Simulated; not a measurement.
# From PBE to G0W0: WS2 (2H monolayer), part 2 of 2

Wanted: the fundamental gap of WS2 (2H monolayer) with a many-body correction, and what it costs.

PBE, then G0W0 on it, plane waves, PAW. Known limits of the many-body steps: not at the basis limit; coarse mesh for a sheet; no spin-orbit coupling.

So far. Step 3 (The PBE band structure): The gap is direct, at (0.333, 0.333, 0.000).

### 4. G0W0 on the 9×9×1 mesh

G0W0 replaces the xc potential by the self-energy, built once from these orbitals. Only a window of levels is corrected, while the sums run over the empty bands that the input names.

This step: G0W0 on PBE, plane waves, PAW.

Contents of input.yaml:

```yaml
crystal:
  lattice:
    - [3.1595844347, 0.0, 0.0]
    - [-1.5797922173, 2.7362803858, 0.0]
    - [0.0, 0.0, 29.5]
  atoms:
    - { symbol: W, position: [0.3333333333, 0.6666666667, 0.5] }
    - { symbol: S, position: [0.6666666667, 0.3333333333, 0.5534269388] }
    - { symbol: S, position: [0.6666666667, 0.3333333333, 0.4465730612] }
  periodic: [true, true, false]
kpoints:
  mp_grid: { grid: [9, 9, 1] }
hamiltonian:
  xc: pbe
  pseudopotentials: { kind: paw, paw: { folder: "./paw" } }
scf:
  occupations: { method: fixed }
  convergence: { dr2_threshold: 1.0e-10 }
gw:
  n_empty_bands: 494
  ecut_chi: 90.0
  qp_bands: [v2, c2]
  qp_kpoints: band_edges
  screening: { model: contour_deformation }
```

Launch:

```console
$ dft run input.yaml --threads 3 --pin off --max-ram 92160MiB --backend cuda --events-out ev --progress --plain --runs-dir out --devices 1 --max-vram 13GiB
```

Numbers of over 12 decimals in the logs are rounded to 6 here.

The program printed:

```text
GPUs: using 1 of 1 available (devices: 1).
[...]
GPU FFT provider: cuFFT
GPU libraries: cuBLAS 13.8.2, cuFFT 12.4.0, cuSOLVER 12.3.4
Crystal: 3 atoms, lattice volume = 255.043 Å³
Basis set: ecut = 420 eV, 4935 PW (Γ)
Bands: 17, of which v1, the nominal top of the filled ones, is band 13 counted from 1 (12 counted from 0)
Symmetry: 12 space group operations
[...]
k-points: 12 of 81 (time reversal used)
[...]
GPU buffer pool allocated for 115200 grid points (all kernels)
[...]
SCF iter   1: F=—  HF=-12192.943237 eV  |F-HF|=—  |Δ(HF+E_count)|=         —  Δρ=2.15e-2  dr2=1.35e0  ethr=3.10e-3  ⟨swp⟩=8.0  Hψ=1501  notcnv=0  defer=18
[...]
SCF iter  12: F=-12192.525900 eV  HF=-12192.525900 eV  |F-HF|=1.64e-11  |Δ(HF+E_count)|=  2.36e-11  Δρ=9.15e-8  dr2=1.40e-11  ethr=1.00e-12  ⟨swp⟩=13.2  Hψ=1490  notcnv=0
SCF 1 converged in 12 iterations: F = -12192.525900 eV  dr2 = 1.40e-11
[...]
the band table was solved once the SCF had ended and its energy, with any forces and stress, was formed, with the checks that follow a solve (1950 applications of the Hamiltonian). They found nothing against the state; the energy, forces and stress were not computed again (output.eigenvalues in the input reference)
[...]
NSCF: frozen V_eff on 12 k-points
G₀W₀ screening: q 1/12
[... further progress lines ...]
[...]
SCF converged after 12 iterations
Free energy (F): -12192.525900 eV
[...]
Internal energy: -12192.525900 eV  (E = F + TS)
E sigma→0 (E₀):  -12192.525900 eV
Fermi energy:    -5.685094 eV
[...]
--- Band table (eV; the first three rows and the last of 12) ---
  k-point 0: bands = [... 9 lower, -7.8796, -7.2530, -7.2530, -5.8175, -2.7457, -2.7457, -2.6141, -2.6141]
  k-point 1: bands = [... 9 lower, -8.2985, -7.5648, -7.0596, -5.9175, -3.0744, -2.8798, -2.7877, -2.3818]
  k-point 2: bands = [... 9 lower, -8.1891, -7.7853, -7.2769, -6.4189, -3.4314, -3.0664, -2.6304, -1.6878]
  k-point 11: bands = [... 9 lower, -9.5817, -8.9740, -8.1155, -5.6851, -3.7651, -2.3912, -1.6123, -0.0442]
--- G₀W₀: contour deformation, 7 samples at zero and on the imaginary axis and 3 off it, 81 q-points, 494 empty bands' worth ---
  eigenvalues of the whole cell's RPA ε∞ on this k-mesh (on a slab, of 1 + 4πα/V) = 1.1675, 3.5761, 3.5761; static W/v taken at q = 0 is 0.494019
  gw.qp_kpoints: band_edges: 10 of 12 stored k-points solved, in 1 pass; an edge of the gap read off the rows below is read off those points alone
    valence top: of the k-points left out ik 8 came nearest to being solved in a further pass, in band 13 (counted from 1, as in the quasiparticle table): it holds the edge there only if its correction is more favourable than any solved in that band by at least 0.578 eV; those differ by 0.162 eV
    conduction bottom: of the k-points left out ik 7 came nearest to being solved in a further pass, in band 14 (counted from 1, as in the quasiparticle table): it holds the edge there only if its correction is more favourable than any solved in that band by at least 0.563 eV; those differ by 0.135 eV
    ik  band        ε_KS         Σx   Σc(E_QP)       V_xc       Z   E_QP_lin       E_QP  E_QP is
     0    12     -7.2530   -20.2139     1.5556   -18.3079  0.7355    -7.6063    -7.6034  root
     0    13     -5.8175   -18.1772     0.7686   -17.0573  0.7392    -6.1712    -6.1688  root
     0    14     -2.7457   -13.6910    -4.0042   -18.3336  0.7389    -2.0968    -2.1073  root
     0    15     -2.7457   -13.6910    -4.0042   -18.3336  0.7389    -2.0968    -2.1073  root
     1    12     -7.0596   -18.7598     1.9615   -16.2954  0.7361    -7.5687    -7.5624  root
     1    13     -5.9175   -18.5674     0.8347   -17.3939  0.7377    -6.2586    -6.2563  root
     1    14     -3.0744   -13.1494    -3.7114   -17.3975  0.7359    -2.5302    -2.5377  root
     1    15     -2.8798   -13.6186    -4.0405   -18.2932  0.7445    -2.2356    -2.2457  root
     2    12     -7.2769   -18.2575     2.2794   -15.4069  0.7297    -7.8573    -7.8481  root
     2    13     -6.4189   -18.9760     1.0730   -17.5712  0.7326    -6.7532    -6.7507  root
     2    14     -3.4314   -12.7976    -3.6489   -16.9500  0.7431    -2.9219    -2.9280  root
     2    15     -3.0664   -14.4398    -3.8267   -18.8436  0.7314    -2.4805    -2.4893  root
     3    12     -7.2350   -19.5400     1.9976   -17.1095  0.7308    -7.6730    -7.6679  root
     3    13     -6.9262   -18.5846     1.3209   -16.8947  0.7290    -7.2989    -7.2952  root
     3    14     -3.1031   -13.5775    -3.9574   -18.0721  0.7359    -2.5581    -2.5659  root
     3    15     -3.0669   -15.3964    -4.0816   -20.0807  0.7305    -2.4544    -2.4643  root
     4    12     -6.9352   -19.0726     1.9718   -16.6439  0.7350    -7.3973    -7.3921  root
     4    13     -6.7210   -18.1323     1.3919   -16.3006  0.7374    -7.1657    -7.1608  root
     4    14     -2.7942   -16.5225    -4.4374   -21.5907  0.7240    -2.1513    -2.1633  root
     4    15     -2.4842   -14.7941    -4.4434   -19.8041  0.7199    -1.9063    -1.9176  root
     5    12     -6.9415   -18.5896     2.1027   -15.9514  0.7359    -7.4841    -7.4770  root
     5    13     -6.2144   -19.0486     0.9855   -17.7375  0.7342    -6.5424    -6.5401  root
     5    14     -3.4631   -12.8877    -3.5736   -16.9712  0.7427    -2.9471    -2.9532  root
     5    15     -3.0070   -14.0047    -3.8540   -18.4246  0.7323    -2.4327    -2.4413  root
     6    12     -7.1930   -18.7511     2.2777   -15.9269  0.7299    -7.7476    -7.7394  root
     6    13     -6.6151   -19.3857     1.2050   -17.8548  0.7305    -6.9436    -6.9410  root
     6    14     -3.6075   -13.2550    -3.6074   -17.3793  0.7445    -3.0847    -3.0907  root
     6    15     -2.8756   -14.7366    -4.1598   -19.4785  0.7284    -2.2836    -2.2935  root
     9    12     -7.4151   -19.0692     2.4113   -16.1142  0.7245    -7.9672    -7.9588  root
     9    13     -6.4555   -19.2777     1.0802   -17.8806  0.7329    -6.7746    -6.7723  root
     9    14     -3.3961   -13.5211    -3.6249   -17.6507  0.7430    -2.8854    -2.8914  root
     9    15     -2.4619   -16.2574    -4.6583   -21.5403  0.7158    -1.8232    -1.8373  root
    10    12     -7.8655   -19.4079     2.5918   -16.2791  0.7142    -8.4125    -8.4024  root
    10    13     -6.0678   -18.7879     0.7198   -17.7605  0.7397    -6.3772    -6.3753  root
    10    14     -3.2672   -15.7410    -3.7771   -20.0721  0.7348    -2.7057    -2.7132  root
    10    15     -2.1890   -12.4885    -4.3388   -17.4594  0.7375    -1.5451    -1.5570  root
    11    12     -8.1155   -19.8639     2.7009   -16.6438  0.7053    -8.6450    -8.6348  root
    11    13     -5.6851   -18.8196     0.3926   -18.1495  0.7429    -5.9639    -5.9626  root
    11    14     -3.7651   -15.8389    -3.5197   -19.9093  0.7429    -3.2081    -3.2144  root
    11    15     -2.3912   -12.1302    -4.2535   -17.0042  0.7414    -1.7602    -1.7709  root
```

Run time: 61 s. Hardware: 1 × NVIDIA H100 80GB HBM3 (shared by 6 runs) with 3 threads of AMD EPYC 7R13 (Zen 3), shared host; peak memory 2.3 GiB.

Numbers from this step:

```yaml
bands_summed: 507
plane_waves_in_the_screening_matrix: 543
q_points_in_the_mesh: 81
g0w0_gap_on_the_mesh: 2.748 eV
k_of_the_valence_top: 0.3333, 0.3333, 0
k_of_the_conduction_bottom: 0.3333, 0.3333, 0
starting_gap_on_the_mesh: 1.920 eV
z_at_the_valence_top: 0.7429
z_at_the_conduction_bottom: 0.7429
least_direct_g0w0_gap_on_the_computed_points: 2.748 eV
```

The gap on the mesh goes from 1.92 eV to 2.75 eV, a correction of +0.83 eV. Between the two edge states, bare exchange in place of the xc potential would open the gap by 4.74 eV, and correlation takes back 3.91 eV.

Limits: finite bands, cutoff and mesh; coarse mesh for a sheet; no spin-orbit coupling. v1 is the top filled band, c1 the lowest empty one. Levels before and after the correction, in eV, zero at the valence-band top of each column:

|  | conduction bottom | valence top |
| --- | --- | --- |
| Kohn-Sham | 1.92 | 0.00 |
| G0W0 | 2.75 | 0.00 |

|  | level | occupation | energy (eV) |
| --- | --- | --- | --- |
| Kohn-Sham | (0.333 0.333 0) v2 | 2 | -2.430 |
| Kohn-Sham | (0.333 0.333 0) v1 | 2 | 0.000 |
| Kohn-Sham | (0.333 0.333 0) c1 | 0 | 1.920 |
| Kohn-Sham | (0.333 0.333 0) c2 | 0 | 3.294 |
| G0W0 | (0.333 0.333 0) v2 | 2 | -2.672 |
| G0W0 | (0.333 0.333 0) v1 | 2 | 0.000 |
| G0W0 | (0.333 0.333 0) c1 | 0 | 2.748 |
| G0W0 | (0.333 0.333 0) c2 | 0 | 4.192 |

How the two edges are built up, in eV (the quasiparticle level is the starting level plus Σx plus Σc less Vxc):

| run | edge | start | Σx | Σc | Vxc | Z | QP |
| --- | --- | --- | --- | --- | --- | --- | --- |
| G0W0 | valence top | -5.69 | -18.82 | 0.39 | -18.15 | 0.74 | -5.96 |
| G0W0 | conduction bottom | -3.77 | -15.84 | -3.52 | -19.91 | 0.74 | -3.21 |

### 5. What spin-orbit coupling does to the gap

Spin-orbit coupling can split or shift the edges; a non-collinear run measures by how much.

This step: DFT, PBE with spin-orbit coupling, plane waves, PAW.

Contents of input.yaml:

```yaml
crystal:
  lattice:
    - [3.1595844347, 0.0, 0.0]
    - [-1.5797922173, 2.7362803858, 0.0]
    - [0.0, 0.0, 29.5]
  atoms:
    - { symbol: W, position: [0.3333333333, 0.6666666667, 0.5] }
    - { symbol: S, position: [0.6666666667, 0.3333333333, 0.5534269388] }
    - { symbol: S, position: [0.6666666667, 0.3333333333, 0.4465730612] }
  periodic: [true, true, false]
kpoints:
  mp_grid: { grid: [9, 9, 1] }
  band_path:
    path: [[0.0, 0.0, 0.0], [0.5, 0.0, 0.0], [0.3333333333, 0.3333333333, 0.0]]
    npoints: 1
hamiltonian:
  xc: pbe
  pseudopotentials: { kind: paw_fr, paw: { folder: "./paw" } }
scf:
  occupations: { method: fixed }
  n_extra_bands: 10
magnetization:
  noncollinear: true
  spin_orbit: true
output:
  eigenvalues: true
  forces: true
  stress: true
  write_density: true
  write_potential: true
  elf: true
  volumetric_format: npy
```

The program printed:

```text
[...]
GPUs: using 1 of 1 available (devices: 1).
[...]
non-collinear run that drives no moment, with spin-orbit: no starting moment large enough to seed its density (crystal.atoms[].spin), no starting occupations that ask for one, no magnetisation constraint and no magnetic field, so the semilocal B_xc is pinned to zero
[...]
GPU FFT provider: cuFFT
GPU libraries: cuBLAS 13.8.2, cuFFT 12.4.0, cuSOLVER 12.3.4
Crystal: 3 atoms, lattice volume = 255.043 Å³
Basis set: ecut = 420 eV, 4935 PW (Γ), exchange–correlation on 48×48×400 points (8 copies of the dense FFT grid, shifted against one another)
Bands: 36, of which v1, the nominal top of the filled ones, is band 26 counted from 1 (25 counted from 0)
Symmetry: 12 space group operations + 12 with time reversal
[...]
k-points: 12 of 81 (time reversal used)
Projection manifold: j_resolved (fully-relativistic pseudo-atomic orbitals)
[...]
GPU buffer pool allocated for 115200 grid points (all kernels)
[...]
SCF iter   1: F=—  HF=-12217.597914 eV  |F-HF|=—  |Δ(HF+E_count)|=         —  Δρ=2.21e-2  dr2=1.44e0  dr2_m=0.00e0 (ungated)  ethr=3.10e-3  |M|=0.00e0 ∫|m|=0.00e0 μB  |m|>n=0.0e0 m-floor=0.0e0 τ_xc=0.0e0  β_m=0.30  ⟨swp⟩=7.9  Hψ=2881  notcnv=0  defer=59
[...]
SCF iter   8: F=-12217.150895 eV  HF=-12217.150895 eV  |F-HF|=1.10e-8  |Δ(HF+E_count)|=   5.37e-9  Δρ=4.52e-6  dr2=3.34e-8  dr2_m=0.00e0 (ungated)  ethr=3.85e-10  |M|=0.00e0 ∫|m|=0.00e0 μB  |m|>n=0.0e0 m-floor=0.0e0 τ_xc=0.0e0  ⟨swp⟩=40.8  Hψ=7755  notcnv=0
SCF 1 converged in 8 iterations: F = -12217.150895 eV  dr2 = 3.34e-8
[...]
WARN: The input density's exchange-correlation potential varies sharply where the density is thin. Do not read a vacuum level from v_tot or v_xc, or from such a field of the output density. On a cell that repeats whose density bears no net charge and no dipole along the vacuum's axis use v_es (v_loc + v_h of the components); under efield.dipole_correction with no amplitude use v_es + v_field, which holds any external [...]
SCF converged after 8 iterations
Magnetization: |M| = 0.0000 μB,  M = (+0.0000, +0.0000, +0.0000) μB
Absolute magnetization: 0.0000 μB (∫|m|)
  site 0: m = (+0.0000, +0.0000, +0.0000) μB, |m| = 0.0000 μB  (R = 0.99 Å)
  site 1: m = (+0.0000, +0.0000, +0.0000) μB, |m| = 0.0000 μB  (R = 0.99 Å)
  site 2: m = (+0.0000, +0.0000, +0.0000) μB, |m| = 0.0000 μB  (R = 0.99 Å)
Free energy (F): -12217.150895 eV
[...]
Internal energy: -12217.150895 eV  (E = F + TS)
E sigma→0 (E₀):  -12217.150895 eV
Fermi energy:    -5.466134 eV
[...]
--- Forces (eV/Å), atoms counted from 1 ---
  atom   1  W     -0.00000000     0.00000000     0.00000000
  atom   2  S     -0.00000000     0.00000000     0.10114232
  atom   3  S     -0.00000000     0.00000000    -0.10114232
  max |Σ_I F_I| component: 9.71e-17 eV/Å
--- 2D stress c σ (N/m, compression-positive) ---
        1.786294       0.000000       0.000000
        0.000000       1.786294       0.000000
        0.000000       0.000000       0.000000
  P = ½ c Tr σ = 1.7863 N/m
--- Band table (eV; the first three rows and the last of 12) ---
  k-point 0: bands = [... 22 lower, -7.1422, -7.1422, -5.7850, -5.7850, -2.8234, -2.8234, -2.7964, -2.7964, ... 6 higher]
  k-point 1: bands = [... 22 lower, -7.0584, -7.0584, -5.8920, -5.8920, -3.1447, -3.1447, -2.8421, -2.8421, ... 6 higher]
  k-point 2: bands = [... 22 lower, -7.2747, -7.2747, -6.3965, -6.3965, -3.4867, -3.4867, -3.0252, -3.0252, ... 6 higher]
  k-point 11: bands = [... 22 lower, -8.1539, -8.0848, -5.8858, -5.4661, -3.8046, -3.7692, -2.4050, -2.3763, ... 6 higher]
```

It took 17 s on 1 × NVIDIA H100 80GB HBM3 (shared by 6 runs) with 3 threads; peak memory 1.1 GiB.

Numbers from this step:

```yaml
gap: 1.662 eV
valence_top_at: K
conduction_bottom_at: K
least_direct_gap: 1.662 eV
cell_height: 29.5 Å
thickness_between_outer_atoms: 3.152 Å
ionisation_potential_top_face: 5.466 eV
electron_affinity_top_face: 3.805 eV
```

The gap stands −0.26 eV against PBE.

With spin-orbit coupling the PBE gap goes from 1.920 eV to 1.662 eV, a change of −0.259 eV, read at the same corners and edge points and on the mesh. Added to the G0W0 gap, 2.748 eV, it gives 2.490 eV.

### 6. Summary of results

| Item | Value |
| --- | --- |
| PBE gap | 1.92 eV, direct |
| G0W0 gap on the mesh | 2.75 eV, from k = (0.333, 0.333, 0.000) to k = (0.333, 0.333, 0.000) |
| with the spin-orbit change | 2.49 eV |
| GW settings | 9×9×1 mesh, 494 empty bands, screening to 90 eV |
| known limits | not at the basis limit; coarse mesh for a sheet |

What this shows: G0W0 changes the gap by +0.83 eV, from 1.92 eV to 2.75 eV on the mesh: the valence edge shifts by −0.28 eV and the conduction edge by +0.55 eV on the run's own scale; in a sheet such absolute shifts are far from their band limit. Z is 0.74 and 0.74 at the edges, as usual for well-defined quasiparticles. The GW step took 61 s, about 5.3 times the 12 s of the PBE step. The run is at finite bands, cutoff and mesh; with a second rung (217 bands and 50 eV gave 2.76 eV, 507 bands and 90 eV 2.75 eV), a line in one over the bands estimates the limit at 2.74 eV on this mesh. Against experiment, by G0W0@PBE with the spin-orbit change: the gap of 2.49 eV lies +0.09 eV from the measured 2.4 eV (electronic, 70 K, on fused silica, 2017); the gap of 2.49 eV lies −0.23 eV from the measured 2.72 eV (electronic, 87 K, on graphite, 2015); the gap of 2.49 eV lies +0.35 eV from the measured 2.14 eV (transport, 240 K, 2014); the direct gap of 2.49 eV lies −0.24 eV from the measured 2.73 eV (electronic, 2014); the direct gap of 2.49 eV lies +0.53 eV from the measured 1.96 eV (exciton, on SiO2/Si, 2016). An exciton line or allowed optical edge lies below the quasiparticle gap by the binding energy; a forbidden edge can push the onset above it. The computed sheet is free-standing; a substrate or cover screens it further and lowers both gap and binding, while the exciton line moves little. The step to the limit would move the fundamental gap by −0.01 eV. The calculation has static nuclei and no excitons; a measured gap holds zero-point and thermal motion, which mostly lowers it. The mesh in the plane is coarse for a sheet; gap and any exciton binding can still move on denser ones.

[Paths, hosts, dates, memory and timing lines, banners, echoed tables and standing remarks are left out of the program output.]

[Logs are printed without paths, hosts, clocks, repeated set-up lines and the standing remarks that a program may print on its own settings, such as how far it seeks lower states.]

[Runs of the session that timed out or met a known fault of the program may be left out.]

[Cells called generated may have been cut or substituted from an entry of the Crystallography Open Database or the Materials Project.]

[Hosts, paths, dates, database ids (printed as entryN), source tags and the programs' standing remarks are cut or masked in the printed files.]
